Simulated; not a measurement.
# Band gap of Bi2C3N6 (R32) from density functionals to GW

Wanted: a ladder of band gaps for Bi2C3N6 (R32), from density functionals to G0W0.

Method: density functionals, hybrids and G0W0, plane waves, PAW.

### Step 1. The starting structure

Symmetry: R32, No. 155, trigonal system. The conventional cell has a = 6.768 Å, b = 6.768 Å, c = 15.282 Å, α = 90.00°, β = 90.00°, γ = 120.00°. Nearest to Bi lie 6 N at 2.45 to 2.49 Å. C has 2 N at 1.23 Å nearest. Nearest to N lie 1 C at 1.23 Å and 2 Bi at 2.45 to 2.49 Å. Farther neighbours and most contacts between anions are not listed.

The cell and positions are those that the Materials Project relaxed with its own functionals (PBE, PBE+U or r2SCAN), kept fixed. At the settings of the band run the largest force is still 0.12 eV/Å. Spin-orbit coupling is left out unless a step names it.

The logs state that the PAW files were generated under PBE.

### Step 2. LDA on the 4×4×4 mesh

This step: DFT, LDA, plane waves, PAW; PAW set soft_1.

The input, input.yaml:

```yaml
crystal:
  lattice:
    - [3.3842464878, 1.9538956208, 5.0940350304]
    - [-3.3842464878, 1.9538956208, 5.0940350304]
    - [0.0, -3.9077912415, 5.0940350304]
  atoms:
    - { symbol: Bi, position: [0.17491781, 0.17491781, 0.17491781] }
    - { symbol: Bi, position: [0.82508219, 0.82508219, 0.82508219] }
    - { symbol: C, position: [0.0, 0.72460066, 0.27539934] }
    - { symbol: C, position: [0.72460066, 0.27539934, 0.0] }
    - { symbol: C, position: [0.27539934, 0.0, 0.72460066] }
    - { symbol: "N", position: [0.38835078, 0.99201894, 0.84259242] }
    - { symbol: "N", position: [0.99201894, 0.84259242, 0.38835078] }
    - { symbol: "N", position: [0.84259242, 0.38835078, 0.99201894] }
    - { symbol: "N", position: [0.15740758, 0.00798106, 0.61164922] }
    - { symbol: "N", position: [0.61164922, 0.15740758, 0.00798106] }
    - { symbol: "N", position: [0.00798106, 0.61164922, 0.15740758] }
kpoints:
  mp_grid: { grid: [4, 4, 4] }
  band_path:
    path:
      - [0.0, 0.0, 0.0]
      - [0.5, 0.5, 0.5]
      - [0.73525172, 0.26474828, 0.5]
      - [0.5, -0.26474828, 0.26474828]
      - [0.5, 0.0, 0.0]
      - [0.38237414, -0.38237414, 0.0]
      - [0.61762586, 0.0, 0.38237414]
      - [0.5, 0.0, 0.5]
      - [0.3, 0.3, 0.3]
      - [0.35, 0.35, 0.35]
    npoints: 1
hamiltonian:
  xc: lda
  pseudopotentials: { kind: paw, paw: { folder: soft_1 }, xc_functional: pbe }
scf:
  occupations: { method: fixed }
  n_extra_bands: 7
output:
  eigenvalues: true
  forces: true
  stress: true
```

Run with:

```console
dft run input.yaml --threads 2 --pin off --max-ram 92160MiB --backend cuda --events-out ev --progress --plain --runs-dir out --devices 1 --max-vram 13GiB
```

Numbers of over 12 decimals in the logs are rounded to 6 here.

Output:

```text
scf.n_extra_bands = 7 over 36 filled bands (N_el = 72.0): the run solves 43 bands
GPUs: using 1 of 1 available (devices: 1).
Engine: dft, x86_64-unknown-linux-gnu
Pseudopotentials: kind: paw
Pseudopotential: Bi, paw, valence charge 15, recommended cutoff 420 eV (normal), soft_1/Bi.paw
Pseudopotential: C, paw, valence charge 4, recommended cutoff 420 eV (normal), soft_1/C.paw
Pseudopotential: N, paw, valence charge 5, recommended cutoff 420 eV (normal), soft_1/N.paw
Functional definition: SPW92
  exchange = slater_x
  correlation = pw_c
device memory: the entry about to start is reckoned to put 3.0 GiB on a device that reports 38.3 GiB free (of which the cap on the GPU budget leaves the run 13.0 GiB)
GPU FFT provider: cuFFT
GPU libraries: cuBLAS 13.8.2, cuFFT 12.4.0, cuSOLVER 12.3.4
Crystal: 11 atoms, lattice volume = 202.105 Å³
Basis set: ecut = 420 eV, 3959 PW (Γ)
Bands: 43, of which v1, the nominal top of the filled ones, is band 36 counted from 1 (35 counted from 0)
Symmetry: 6 space group operations
Space group: R32 (ITA 155), of the structure as read, at distance tolerance 5.9e-5 Å
k-points: 13 of 64 (time reversal used)
Non-local potential: Bi, projectors of the file, l = 0: 2, l = 1: 2, l = 2: 2, l = 3: 1
Non-local potential: C, projectors of the file, l = 0: 2, l = 1: 2, l = 2: 1
Non-local potential: N, projectors of the file, l = 0: 2, l = 1: 2, l = 2: 1
PAW form: soft (Blöchl's): semilocal exchange-correlation on the pseudo side does not see the compensation charge
PAW frozen core: Bi, regenerated for the run's functional, and the local potential with it (the file was generated under x = pbe(κ = 0.804, μ = 0.219515), c = pbe(β = 0.066725))
PAW frozen core: C, regenerated for the run's functional, and the local potential with it (the file was generated under x = pbe(κ = 0.804, μ = 0.219515), c = pbe(β = 0.066725))
PAW frozen core: N, regenerated for the run's functional, and the local potential with it (the file was generated under x = pbe(κ = 0.804, μ = 0.219515), c = pbe(β = 0.066725))
PAW one-centre angular grid: Bi, 590 points (default); XC on 64 Gauss nodes
PAW one-centre angular grid: C, 110 points (default); XC on 64 Gauss nodes
PAW one-centre angular grid: N, 110 points (default); XC on 64 Gauss nodes
Initial density: superposition of atomic densities (chi_scale 0.1, normalization cell, long waves kept (reshape's long-wave potential 0.07 eV rms))
Initial wavefunctions: pseudopotential atomic-orbital guess
GPU buffer pool allocated for 91125 grid points (all kernels)
GPU transforms: local potential and band sums: pruned to the plane-wave sphere, on 45×45×45
Functional: x = slater, c = lda
SCF iter   1: F=—  HF=-27149.633046 eV  |F-HF|=—  |Δ(HF+E_count)|=         —  Δρ=8.90e-2  dr2=1.65e1  ethr=3.10e-3  ⟨swp⟩=5.0  Hψ=1998  notcnv=0  defer=57
preconditioner: auto → Resta (q_TF=auto, 2.297 Å⁻¹)  ε∞=2.9  [insulator: Δε(μ)=2.518 eV  Ē_g=16.001 eV  n_scr=50 (ndim 8)  ℏωp=22.2 eV  f_vac=0.173  ε∞_Penn≈2.9]
SCF iter   2: F=—  HF=-27144.850566 eV  |F-HF|=—  |Δ(HF+E_count)|=    4.78e0  Δρ=3.83e-2  dr2=1.76e0  ethr=3.10e-3  ⟨swp⟩=3.4  Hψ=1278  notcnv=0  defer=63
SCF iter   3: F=—  HF=-27144.369647 eV  |F-HF|=—  |Δ(HF+E_count)|=   4.81e-1  Δρ=1.56e-2  dr2=4.44e-1  ethr=2.44e-3  ⟨swp⟩=2.0  Hψ=911  notcnv=0  defer=61
SCF iter   4: F=—  HF=-27144.247188 eV  |F-HF|=—  |Δ(HF+E_count)|=   1.22e-1  Δρ=3.95e-3  dr2=3.19e-2  ethr=6.16e-4  ⟨swp⟩=2.6  Hψ=1016  notcnv=0  defer=65
SCF iter   5: F=—  HF=-27144.244854 eV  |F-HF|=—  |Δ(HF+E_count)|=   2.33e-3  Δρ=1.05e-3  dr2=3.76e-3  ethr=4.44e-5  ⟨swp⟩=2.2  Hψ=871  notcnv=0  defer=64
SCF iter   6: F=—  HF=-27144.246506 eV  |F-HF|=—  |Δ(HF+E_count)|=   1.65e-3  Δρ=2.33e-4  dr2=2.97e-4  ethr=5.22e-6  ⟨swp⟩=2.8  Hψ=817  notcnv=0  defer=64
SCF iter   7: F=—  HF=-27144.246739 eV  |F-HF|=—  |Δ(HF+E_count)|=   2.33e-4  Δρ=6.28e-5  dr2=1.65e-5  ethr=4.13e-7  ⟨swp⟩=2.1  Hψ=779  notcnv=0  defer=63
SCF iter   8: F=—  HF=-27144.246911 eV  |F-HF|=—  |Δ(HF+E_count)|=   1.72e-4  Δρ=1.71e-5  dr2=6.09e-7  ethr=2.29e-8  ⟨swp⟩=2.1  Hψ=812  notcnv=0  defer=41
SCF iter   9: F=-27144.246912 eV  HF=-27144.246912 eV  |F-HF|=1.20e-7  |Δ(HF+E_count)|=   1.39e-6  Δρ=3.93e-6  dr2=4.76e-8  ethr=1.39e-10  ⟨swp⟩=14.1  Hψ=3094  notcnv=0
SCF 1 converged in 9 iterations: F = -27144.246912 eV  dr2 = 4.76e-8
[...]
device memory: the entry about to start is reckoned to put 2.1 GiB on a device that reports 35.4 GiB free (of which the cap on the GPU budget leaves the run 13.0 GiB)
NSCF: frozen V_eff on 10 k-points
SCF converged after 9 iterations
Free energy (F): -27144.246912 eV
Harris-Foulkes:  -27144.246912 eV  (|F-HF|=1.20e-7)
Internal energy: -27144.246912 eV  (E = F + TS)
E sigma→0 (E₀):  -27144.246912 eV
Fermi energy:    3.813307 eV
--- Per-component energies (eV) ---
  E_band       = -571.915792
  E_kinetic    = 1518.299268
  E_local      = -6276.577586  (includes V_loc(G=0)·N_el)
  E_nonlocal   = 1124.619677
  E_hartree    = 2334.530969
  E_xc         = -782.781248
  E_vxc        = -869.859516  (∫ρ·V_xc dr)
  E_paw        = -21688.535796  (= ΣΔE_a)
  E_vpaw       = -737.463787  (= ΣTr[D̂ρ^β])
  E_aug_tail   = 0.005574  (compensation charges beyond the density's cutoff)
  E_ewald      = -3374.466889
  E_core_change = 0.659119  (= ΣΔE_core)
  E_smearing   = -0.000000  (= −TS)
  E_closure    = 0.000000  (closes the sum)
  Σ components = -27144.246912   (vs F -27144.246912, Δ=0.00e0)
--- Forces (eV/Å), atoms counted from 1 ---
  atom   1  Bi    -0.00000000    -0.00000000    -0.12390728
  atom   2  Bi    -0.00000000     0.00000000     0.12390728
  atom   3  C     -0.05166475     0.08948598    -0.00000000
  atom   4  C      0.10332951     0.00000000    -0.00000000
  atom   5  C     -0.05166475    -0.08948598     0.00000000
  atom   6  N     -0.19947258     0.02490783    -0.43091317
  atom   7  N      0.12130710     0.16029441    -0.43091317
  atom   8  N      0.07816548    -0.18520223    -0.43091317
  atom   9  N      0.12130710    -0.16029441     0.43091317
  atom  10  N      0.07816548     0.18520223     0.43091317
  atom  11  N     -0.19947258    -0.02490783     0.43091317
  max |Σ_I F_I| component: 3.33e-16 eV/Å
--- Stress (GPa, compression-positive) ---
       -3.848783       0.000000      -0.000000
        0.000000      -3.848783      -0.000000
       -0.000000      -0.000000      -7.425275
  P = ⅓ Tr σ = -5.0409 GPa (-50.409 kbar)
--- Band table (eV; the first three rows and the last of 13) ---
  k-point 0: bands = [... 32 lower, 2.0066, 3.0534, 3.0534, 3.8133, 6.7313, 6.8532, 6.8532, 7.3092, ... 3 higher]
  k-point 1: bands = [... 32 lower, 2.1466, 2.7121, 2.9660, 3.5625, 6.2997, 6.7606, 7.1666, 7.3304, ... 3 higher]
  k-point 2: bands = [... 32 lower, 2.1920, 2.6348, 2.9628, 2.9830, 6.2564, 6.4681, 6.9135, 7.3594, ... 3 higher]
  k-point 12: bands = [... 32 lower, 1.8029, 2.6677, 2.6677, 3.5202, 5.8420, 5.8420, 6.2769, 7.5739, ... 3 higher]
```

It took 12 s on 1 × NVIDIA H100 80GB HBM3 (shared by 6 runs) with 2 threads of AMD EPYC 7R13 (Zen 3), shared host; peak memory 0.94 GiB; 7.5 s of CPU time.

Numbers from this step:

```
pressure             : -5.041 GPa
gap                  : 1.320 eV
valence top at       : Γ
conduction bottom at : k = (0.300, 0.300, 0.300)
least direct gap     : 1.704 eV
```

Over mesh and listed points the gap is 1.320 eV, from k = Γ to k = (0.300, 0.300, 0.300). The least direct gap found is 1.704 eV, at k = (0.350, 0.350, 0.350). On the 4×4×4 mesh alone the same run gives 1.451 eV, so that mesh misses an edge of LDA: 1.451 − 1.320 = +0.131 eV. The pressure in this cell is -5 GPa; the cell is kept.

### Step 3. PBEsol on the 4×4×4 mesh

This step: DFT, PBEsol, plane waves, PAW; PAW set soft_1.

input.yaml, as its differences from that of step 2:

```diff
@@ -33,3 +33,3 @@
 hamiltonian:
-  xc: lda
+  xc: pbesol
   pseudopotentials: { kind: paw, paw: { folder: soft_1 }, xc_functional: pbe }
@@ -42 +42,5 @@
   stress: true
+  write_density: true
+  write_potential: true
+  elf: true
+  volumetric_format: npy
```

Output:

```text
[...]
GPUs: using 1 of 1 available (devices: 1).
[...]
GPU FFT provider: cuFFT
GPU libraries: cuBLAS 13.8.2, cuFFT 12.4.0, cuSOLVER 12.3.4
Crystal: 11 atoms, lattice volume = 202.105 Å³
Basis set: ecut = 420 eV, 3959 PW (Γ), exchange–correlation on 90×90×90 points (8 copies of the dense FFT grid, shifted against one another)
Bands: 43, of which v1, the nominal top of the filled ones, is band 36 counted from 1 (35 counted from 0)
Symmetry: 6 space group operations
[...]
k-points: 13 of 64 (time reversal used)
[...]
GPU buffer pool allocated for 91125 grid points (all kernels)
[...]
SCF iter   1: F=—  HF=-27501.890988 eV  |F-HF|=—  |Δ(HF+E_count)|=         —  Δρ=8.75e-2  dr2=1.61e1  ethr=3.10e-3  ⟨swp⟩=5.0  Hψ=2008  notcnv=0  defer=56
[...]
atom   6  N     -0.04782180    -0.02237799    -0.05284482
  atom   7  N      0.00453099     0.05260389    -0.05284482
  atom   8  N      0.04329081    -0.03022589    -0.05284482
  atom   9  N      0.00453099    -0.05260389     0.05284482
  atom  10  N      0.04329081     0.03022589     0.05284482
  atom  11  N     -0.04782180     0.02237799     0.05284482
  max |Σ_I F_I| component: 7.63e-17 eV/Å
--- Stress (GPa, compression-positive) ---
       -1.995913       0.000000      -0.000000
        0.000000      -1.995913      -0.000000
       -0.000000      -0.000000      -3.310894
  P = ⅓ Tr σ = -2.4342 GPa (-24.342 kbar)
--- Band table (eV; the first three rows and the last of 13) ---
  k-point 0: bands = [... 32 lower, 2.2480, 3.2899, 3.2899, 4.0693, 7.0168, 7.1525, 7.1525, 7.5948, ... 3 higher]
  k-point 1: bands = [... 32 lower, 2.3915, 2.9474, 3.2035, 3.8168, 6.5972, 7.0494, 7.4719, 7.6240, ... 3 higher]
  k-point 2: bands = [... 32 lower, 2.4332, 2.8808, 3.2019, 3.2265, 6.5420, 6.7772, 7.2002, 7.6787, ... 3 higher]
  k-point 12: bands = [... 32 lower, 2.0492, 2.9041, 2.9041, 3.7715, 6.1441, 6.1441, 6.5829, 7.8343, ... 3 higher]
[key lines of the parts left out:]
SCF converged after 9 iterations
Free energy (F): -27496.995386 eV
Fermi energy:    4.069322 eV
```

It took 8.6 s on 1 × NVIDIA H100 80GB HBM3 (shared by 6 runs) with 2 threads; peak memory 0.99 GiB; 8.2 s of CPU time.

Numbers from this step:

* pressure: -2.434 GPa
* gap: 1.368 eV
* valence top at: Γ
* conduction bottom at: k = (0.300, 0.300, 0.300)
* least direct gap: 1.758 eV

Over mesh and listed points the gap is 1.368 eV, from k = Γ to k = (0.300, 0.300, 0.300). The least direct gap found is 1.758 eV, at k = (0.350, 0.350, 0.350). On the 4×4×4 mesh alone the same run gives 1.497 eV, so that mesh misses an edge of PBEsol: 1.497 − 1.368 = +0.129 eV. PBEsol against LDA: 1.368 − 1.320 = +0.048 eV, with the same mesh, files and cutoff, and both edges at the same k points. The program's warnings for this run: xc potential rough in thin density.

### Step 4. PBE on the 4×4×4 mesh

Levels along a band path and on the mesh show where this functional puts the band edges.

This step: DFT, PBE, plane waves, PAW; PAW set soft_1.

input.yaml, the sections that differ from step 3:

```yaml
kpoints:
  mp_grid: { grid: [4, 4, 4] }
  band_path:
    path:
      - [[0.0, 0.0, 0.0], [0.5, 0.5, 0.5], [0.73525172, 0.26474828, 0.5]]
      - [[0.5, -0.26474828, 0.26474828], [0.5, 0.0, 0.0], [0.0, 0.0, 0.0], [0.38237414, -0.38237414, 0.0]]
      - [[0.61762586, 0.0, 0.38237414], [0.5, 0.0, 0.5], [0.0, 0.0, 0.0]]
    npoints: 10
hamiltonian:
  xc: pbe
  pseudopotentials: { kind: paw, paw: { folder: soft_1 } }
scf:
  occupations: { method: fermi_dirac, width: 0.02 }
  n_extra_bands: 7
# crystal, output: as in step 3
```

Output:

```text
[...]
GPUs: using 1 of 1 available (devices: 1).
[...]
GPU FFT provider: cuFFT
GPU libraries: cuBLAS 13.8.2, cuFFT 12.4.0, cuSOLVER 12.3.4
Crystal: 11 atoms, lattice volume = 202.105 Å³
Basis set: ecut = 420 eV, 3959 PW (Γ), exchange–correlation on 90×90×90 points (8 copies of the dense FFT grid, shifted against one another)
[...]
k-point 0: bands = [... 32 lower, 2.3709, 3.3986, 3.3986, 4.1857, 7.1647, 7.3016, 7.3016, 7.7562, ... 3 higher]
  k-point 1: bands = [... 32 lower, 2.5172, 3.0609, 3.3139, 3.9309, 6.7490, 7.1969, 7.6128, 7.7697, ... 3 higher]
  k-point 2: bands = [... 32 lower, 2.5538, 2.9961, 3.3105, 3.3398, 6.7003, 6.9157, 7.3484, 7.8192, ... 3 higher]
  k-point 12: bands = [... 32 lower, 2.1816, 3.0168, 3.0168, 3.8819, 6.2999, 6.2999, 6.7435, 7.9734, ... 3 higher]
[key lines of the parts left out:]
SCF converged after 9 iterations
Free energy (F): -27852.164909 eV
Fermi energy:    4.950580 eV
P = ⅓ Tr σ = -0.1775 GPa (-1.775 kbar)
```

Elapsed: 7.3 s, on 1 × NVIDIA H100 80GB HBM3 (shared by 6 runs) with 2 threads; peak memory 1 GiB; 8.2 s of CPU time.

This step gave:

```yaml
pressure: -0.1775 GPa
gap: 1.417 eV
valence_top_at: Γ
conduction_bottom_at: k = (0.300, 0.300, 0.300)
least_direct_gap: 1.811 eV
```

Over mesh and path the gap is 1.417 eV, from k = Γ to k = (0.300, 0.300, 0.300). The least direct gap found is 1.811 eV, at k = (0.350, 0.350, 0.350). On the 4×4×4 mesh alone the same run gives 1.544 eV, so that mesh misses an edge of PBE: 1.544 − 1.417 = +0.127 eV. PBE against PBEsol: 1.417 − 1.368 = +0.049 eV, with the same mesh, files and cutoff, and both edges at the same k points. The program's warnings for this run: xc potential rough in thin density.

### Step 5. PBE+SOC on the 4×4×4 mesh

This run has two-component orbitals with spin-orbit coupling.

This step: DFT, PBE with spin-orbit coupling, plane waves, PAW; PAW set soft_1.

input.yaml, the sections that differ from step 4:

```yaml
kpoints:
  mp_grid: { grid: [4, 4, 4] }
  band_path:
    path:
      - [0.0, 0.0, 0.0]
      - [0.5, 0.5, 0.5]
      - [0.73525172, 0.26474828, 0.5]
      - [0.5, -0.26474828, 0.26474828]
      - [0.5, 0.0, 0.0]
      - [0.38237414, -0.38237414, 0.0]
      - [0.61762586, 0.0, 0.38237414]
      - [0.5, 0.0, 0.5]
      - [0.3, 0.3, 0.3]
      - [0.35, 0.35, 0.35]
    npoints: 1
hamiltonian:
  xc: pbe
  pseudopotentials: { kind: paw_fr, paw: { folder: soft_1 } }
scf:
  occupations: { method: fixed }
  n_extra_bands: 14
magnetization:
  noncollinear: true
  spin_orbit: true
# crystal, output: as in step 4
```

Output:

```text
[...]
GPUs: using 1 of 1 available (devices: 1).
[...]
non-collinear run that drives no moment, with spin-orbit: no starting moment large enough to seed its density (crystal.atoms[].spin), no starting occupations that ask for one, no magnetisation constraint and no magnetic field, so the semilocal B_xc is pinned to zero
[...]
k-point 0: bands = [... 68 lower, 3.3524, 3.3524, 4.1504, 4.1504, 6.2380, 6.2380, 6.4333, 6.4333, ... 10 higher]
  k-point 1: bands = [... 68 lower, 3.2554, 3.2625, 3.8834, 3.9009, 5.9231, 6.1800, 6.4752, 6.5837, ... 10 higher]
  k-point 2: bands = [... 68 lower, 3.2493, 3.2493, 3.3082, 3.3082, 5.9164, 5.9164, 6.5132, 6.5132, ... 10 higher]
  k-point 12: bands = [... 68 lower, 2.9691, 2.9691, 3.8321, 3.8321, 5.4525, 5.4525, 6.5935, 6.5935, ... 10 higher]
[key lines of the parts left out:]
SCF converged after 9 iterations
Magnetization: |M| = 0.0000 μB,  M = (+0.0000, +0.0000, +0.0000) μB
Free energy (F): -27935.200630 eV
Fermi energy:    4.150373 eV
P = ⅓ Tr σ = 0.2598 GPa (2.598 kbar)
```

The job ended after 14 s (1 × NVIDIA H100 80GB HBM3 (shared by 6 runs) with 2 threads; peak memory 1.2 GiB; 7.4 s of CPU time).

Numbers from this step:

* pressure: 0.2598 GPa
* gap: 0.6599 eV
* valence top at: Γ
* conduction bottom at: k = (0.300, 0.300, 0.300)
* least direct gap: 1.059 eV

Over mesh and listed points the gap is 0.660 eV, from k = Γ to k = (0.300, 0.300, 0.300). The least direct gap found is 1.059 eV, at k = (0.350, 0.350, 0.350). On the 4×4×4 mesh alone the same run gives 0.791 eV, so that mesh misses an edge of PBE+SOC: 0.791 − 0.660 = +0.131 eV. PBE+SOC against PBE: 0.660 − 1.417 = −0.757 eV, with the same mesh, set of files (read in its fully relativistic form for the spin-orbit run) and cutoff, and both edges at the same k points. The spin-orbit run sees mesh and listed points alone, so its gap is an upper bound: the coupling can move an edge off these points, the more so as this crystal has no centre of inversion, and the change over the zone, its sign included where it is small, is not known. The program's warnings for this run: xc potential rough in thin density.

(Part 1 of 3 ends here.)

[Paths, hosts, dates, memory and timing lines, banners, echoed tables and standing remarks are left out of the program output.]

[Logs are printed without paths, hosts, clocks, repeated set-up lines and the standing remarks that a program may print on its own settings, such as how far it seeks lower states.]

[Runs of the session that timed out or met a known fault of the program may be left out.]

[Cells called generated may have been cut or substituted from an entry of the Crystallography Open Database or the Materials Project.]

[Hosts, paths, dates, database ids (printed as entryN), source tags and the programs' standing remarks are cut or masked in the printed files.]

[Where an RPA ε∞ is given, it is that of the G0W0 mesh and is not shown converged in it. Names of k-points follow the symmetry that the program found, which can be lower than the space group named. Band edges on a path are those of the sampled points; other points can move an edge, and change direct to indirect where valleys lie close.]

[Hybrid gaps are those of their k-mesh and are not shown converged in it.]
